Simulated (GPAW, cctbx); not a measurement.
## How far are the atoms of YBeGe from free atoms?

Aim: compute the bonding part of the density of YBeGe, find which reflections carry it, and see how it biases an ordinary refinement.

The start was made by putting kin elements into a known structure type; the compound need not exist, or be stable, in this form. All numbers below are calculated.

**1. Relax the structure**

The density hangs on the geometry, so cell and atoms are relaxed first, with the symmetry held. The cutoff is set higher than for the density because stress converges slowly with plane waves.

Settings: GPAW 26.7.0, PBE, 570 eV, 5×3×3 k-points (along the axes of the calculation cell), Fermi–Dirac width 0.1 eV, BFGS to 0.03 eV/Å.

```text
cell
1.0
     0.000000000    0.000000000    4.081000000
     7.179000000    0.000000000    0.000000000
    -3.589500000    6.217196374    0.000000000
Y Ge Be
3 3 3
Direct
0.500000000 0.000000000 0.586000000
0.500000000 0.586000000 0.000000000
0.500000000 0.414000000 0.414000000
0.500000000 0.000000000 0.000000000
0.000000000 0.333333333 0.666666667
0.000000000 0.666666667 0.333333333
0.000000000 0.000000000 0.247800000
0.000000000 0.247800000 0.000000000
0.000000000 0.752200000 0.752200000
```

```console
$ OMP_NUM_THREADS=1 mpirun -n 4 gpaw python run.py > gpaw.log
```

```text
BFGS:    0      -41.681312        1.031633
BFGS:    1      -41.736790        0.996344
BFGS:    2      -42.138695        0.569339
BFGS:    3      -42.212636        0.585282
...
BFGS:   12      -42.313661        0.077173
BFGS:   13      -42.315700        0.051232
BFGS:   14      -42.316352        0.016957
cell  4.0016 6.8826 6.8826  120.00 90.00 90.00
volume 164.161 A^3, largest force 0.018 eV/A, largest stress 0.15 GPa
```

After 14 steps the volume has changed by -9.9 % and the energy by -0.635 eV; the largest stress left is 0.15 GPa. It took 2.1 min on 4 cores of Arm Neoverse V2 (shared host), peak memory 1.1 GiB.

Relaxed structure: P-62m (no. 189), a = 6.8826 Å, b = 6.8826 Å, c = 4.0016 Å, α = 90.00°, β = 90.00°, γ = 120.00°.

```
atom  mult.    x       y    z
  Y1      3    0  0.5944  1/2
 Ge1      1    0       0  1/2
 Ge2      2  1/3     2/3    0
 Be1      3    0  0.2236    0
```

**2. Density and charge transfer**

X-rays see the whole electron density, so the PAW density is rebuilt with its core regions. Subtracting spherical free atoms from the same code cancels the cores and leaves the deformation density Δρ, the part due to bonding.

Settings: PBE, 450 eV, 6×4×4 k-points (along the axes of the calculation cell), Fermi–Dirac width 0.1 eV; primitive cell of 9 atoms.

```console
$ OMP_NUM_THREADS=1 mpirun -n 4 gpaw python run.py > gpaw.log
```

```text
|iter:   1|       0s |  -42.535401 | -0.29 |       |
|iter:   2|       1s |  -42.465233 | -2.25 | -1.21 |
|iter:   3|       1s |  -42.192969 | -1.01 | -1.24 |
...
|iter:   7|       5s |  -42.154666c| -4.87 | -2.88 |
|iter:   8|       6s |  -42.154706c| -6.22 | -3.60 |
|iter:   9|       7s |  -42.154702c| -7.47c| -4.09c|
```

```text
grid (40, 70, 70)  electrons 225.000  moved by bonding 1.363 e
deformation density beyond 0.5 A of the nuclei: max 0.059, min -0.075 e/A^3
atom        x       y       z   Voronoi charge  moment
Y 1    0.5000  0.0000  0.5944      0.195       0.00
Y 2    0.5000  0.5944  0.0000      0.195       0.00
Y 3    0.5000  0.4056  0.4056      0.195       0.00
Ge4    0.5000  0.0000  0.0000     -0.101       0.00
Ge5    0.0000  0.3333  0.6667     -0.242       0.00
Ge6    0.0000  0.6667  0.3333     -0.242       0.00
Be7    0.0000  0.0000  0.2236      0.001       0.00
Be8    0.0000  0.2236  0.0000      0.001       0.00
Be9    0.0000  0.7764  0.7764      0.001       0.00
mean inner potential of superposed free atoms 19.590 V
total magnetic moment 0.000 muB
```

Deformation density in a plane through the shortest contact of the Ge atom at the origin, in 0.01 e/Å³ (clipped at ±99); x from -1.6 to 4.1 Å, y from 2.4 down to -2.4 Å:

```text
  1   0   .   .  -2  -3  -2  -2  -3  -2   1   0  -2  -3  -2   0
  0  -2   1   2  -2  -2  -1  -1  -2  -3  -3  -3  -2  -2  -1  -1
 -1  -2  -2   0   1   1   1   0  -1  -2  -2  -1  -1   0   0  -1
 -2  -1   0   2   3   3   2   1   0  -1  -2  -1   0   0   0  -1
 -1   0   0  -2  -2  -1   2   2   1  -2  -3  -3  -2  -1   0  -1
  1   1  -2  -7   .  -6  -2   3   2  -1   0   .  -2  -3  -1  -2
  2   2  -2  -5   .   .  -5   2   2   0   .   .   1  -4  -2  -2
  2   3   0  -5   .  -6  -5   0   0  -2   0   .  -1  -2  -1  -1
  0   2   2   0  -2  -2  -1   0  -1  -2  -2   0   1   1   1   0
 -2   0   2   2   3   2   1   0  -1  -1   0   2   3   3   2   1
 -3   0  -1   0   2   2   1   0  -1  -1   0  -1  -2  -1   1   2
  .  -6  -1  -2   0   2   1   1   1   1  -1  -6  -5  -5  -4   2
  .  -3  -1  -2   0   1   2   2   2   3   0  -6   .   .  -6   0
```

Atoms in or within 0.15 Å of the plane: Ge (3.2, -2.4), Ge (0.0, 0.0), Be (2.5, 0.0), Be (-0.7, 2.4) Å. Dots mark points within about 0.45 Å of a nucleus; large values next to them are atomic features.

Ge gains most (-0.19 e) and Y loses most (+0.19 e), in averages over each element's sites, as electronegativity suggests. Such charges fall far short of formal ones, since overlapping free atoms already put density on their neighbours. Along the shortest contact from the Ge atom at the map's origin, Ge–Be at 2.52 Å, Δρ is +0.03 e/Å³ at the midpoint: little piles up between the atoms. At the midpoints of other shortest contacts it is 0.00 (Be–Be, 2.67 Å), +0.02 (Y–Ge, 2.79 Å) and -0.01 (Y–Be, 3.14 Å) e/Å³. Point values carry grid noise of about 0.01 e/Å³. The run needed 9 iterations, 14 s.

**3. From the density to structure factors**

The Fourier components of Δρ, added to those of the free atoms, give the static X-ray structure factors; the Mott–Bethe relation turns them into the Fourier components V of the potential that fast electrons feel.

```text
static structure factors of the conventional cell: F in electrons, V (Mott-Bethe) in volts
   h  k  l      d  |F| table  |F| free   |F| DFT   change   |V| free  |V| DFT  change %
   1  0  0  5.9605    19.472    19.477    19.518    0.040     0.877    0.837     -4.5
   0  0  1  4.0016    65.519    65.573    65.283   -0.290     3.321    3.450      3.9
   1  1  0  3.4413    74.578    74.615    74.893    0.278     3.490    3.412     -2.2
   1  0  1  3.3223    30.037    30.047    30.080    0.034     0.911    0.900     -1.1
   2  0  0  2.9803    54.091    54.087    53.848   -0.240     2.633    2.692      2.3
   1  1  1  2.6092    92.823    92.805    92.674   -0.132     4.697    4.720      0.5
   2  0  1  2.3902   105.181   105.132   105.020   -0.113     4.897    4.915      0.4
   2  1  0  2.2529    45.301    45.285    45.268   -0.018     2.514    2.515      0.1
   0  0  2  2.0008   162.433   162.236   161.731   -0.505     7.015    7.072      0.8
   3  0  0  1.9868   111.533   111.351   111.049   -0.302     4.406    4.439      0.8
   2  1  1  1.9631    54.576    54.480    54.371   -0.109     2.095    2.111      0.8
   1  0  2  1.8968    16.027    16.024    15.947   -0.077     0.436    0.443      1.8
   3  0  1  1.7796    15.653    15.732    15.864    0.132     0.638    0.627     -1.8
   1  1  2  1.7297    61.192    61.088    60.932   -0.156     2.007    2.020      0.6
```

The largest X-ray change is -0.51 e on 002, 0.3 % of |F|. For electrons V goes as (Z − F)/g², so a change of F counts against Z − F, which is small at low angle and wherever the atoms' terms cancel: |V| of 100 moves by -4.5 % (0.88 to 0.84 V) against +0.2 % in |F|. The last three rows still change by up to 0.16 e; the table stops while the angles are still low. The tabulated Hartree–Fock atoms differ from the free DFT atoms by up to 0.20 e, so the choice of reference atom matters too.

**4. The functional ladder**

The same geometry is run with other functionals, to see whether the bonding signal is larger than the spread between approximations. Free atoms are LDA for LDA and PBE otherwise. Any other changed setting is in the row's label.

| run | ΔF 002 (e) | ΔF 300 (e) | ΔF 001 (e) | q(Ge) (e) | moved (e) | time |
| --- | --- | --- | --- | --- | --- | --- |
| PBE | -0.505 | -0.302 | -0.290 | -0.195 | 1.363 | 14 s |
| LDA | -0.483 | -0.300 | -0.305 | -0.197 | 1.331 | 13 s |
| revPBE | -0.511 | -0.302 | -0.289 | -0.196 | 1.412 | 14 s |

At the base's settings ΔF(002) spans -0.511 to -0.483 e, a spread of 6 % of the PBE value; over the three listed reflections the spread is at most 6 %, so sign and size hold across the functionals. Times are from shared hosts.

**5. What a spherical-atom refinement makes of it**

Routine crystallography fits spherical atoms. To see the bias, intensities are simulated from tabulated atoms plus the DFT change ΔF, so that bonding alone can misfit (7540 reflections of the full sphere, merged to the counts below, to 0.45 Å, 1.5 % proportional noise plus counting noise, assumed isotropic U as listed, Δρ smeared by the mean U) and refined with cctbx over different ranges.

| range | data | R1 | GooF | U Y1 (true 0.003) | U Ge1 (true 0.0032) | U Ge2 (true 0.0032) | U Be1 (true 0.0055) | largest shift (Å) | Δρ max, min (e/Å³) |
| --- | --- | --- | --- | --- | --- | --- | --- | --- | --- |
| all data | 741 | 0.0040 | 0.96 | 0.0030 | 0.0032 | 0.0032 | 0.0058 | 0.0000 | 0.34, -0.20 |
| low resolution, d > 0.84 | 131 | 0.0028 | 0.87 | 0.0031 | 0.0031 | 0.0032 | 0.0051 | 0.0025 | 0.12, -0.14 |
| high order, d < 0.75 | 562 | 0.0046 | 0.98 | 0.0030 | 0.0032 | 0.0032 | 0.0058 | 0.0005 | 0.19, -0.16 |
| occupancies free, d > 0.7 | 215 | 0.0031 | 0.92 | 0.0030 | 0.0032 | 0.0031 | 0.0057 | 0.0003 | 0.22, -0.13 |

With all data GooF is 0.96, so at this noise the bonding hardly shows; the top residual peak lies 1.54 Å from Be and 1.54 Å from Be, between them. No U is off by more than 3 s.u. at low resolution. With Y1 held at 1 and the scale free, the other occupancies refine to Ge1 1.002(0.002), Ge2 1.000(0.001) and Be1 1.008(0.011), within three s.u. of full.

**6. Answer**

Bonding moves 1.36 e in the primitive cell of YBeGe and changes the structure factors of the conventional cell in the table above by at most 0.51 e (002, 0.3 %), and among reflections above 2 % of the strongest by up to 0.8 % (301). The shortest bond, Ge–Be, has Δρ = +0.03 e/Å³ at its midpoint. At the base's settings ΔF(002) spans -0.511 to -0.483 e, a spread of 6 % of the PBE value; over the three listed reflections the spread is at most 6 %, so sign and size hold across the functionals. With all data GooF is 0.96, so at this noise the bonding hardly shows. Limits: static density, frozen cores, no spin–orbit coupling.

[Outputs are excerpts: Python notices, other lines and further rows are left out; steps that failed or that the build refused (PBEsol, TPSS) are not shown.]

[Logs are printed without paths, hosts, clocks, repeated set-up lines and the standing remarks that a program may print on its own settings, such as how far it seeks lower states.]
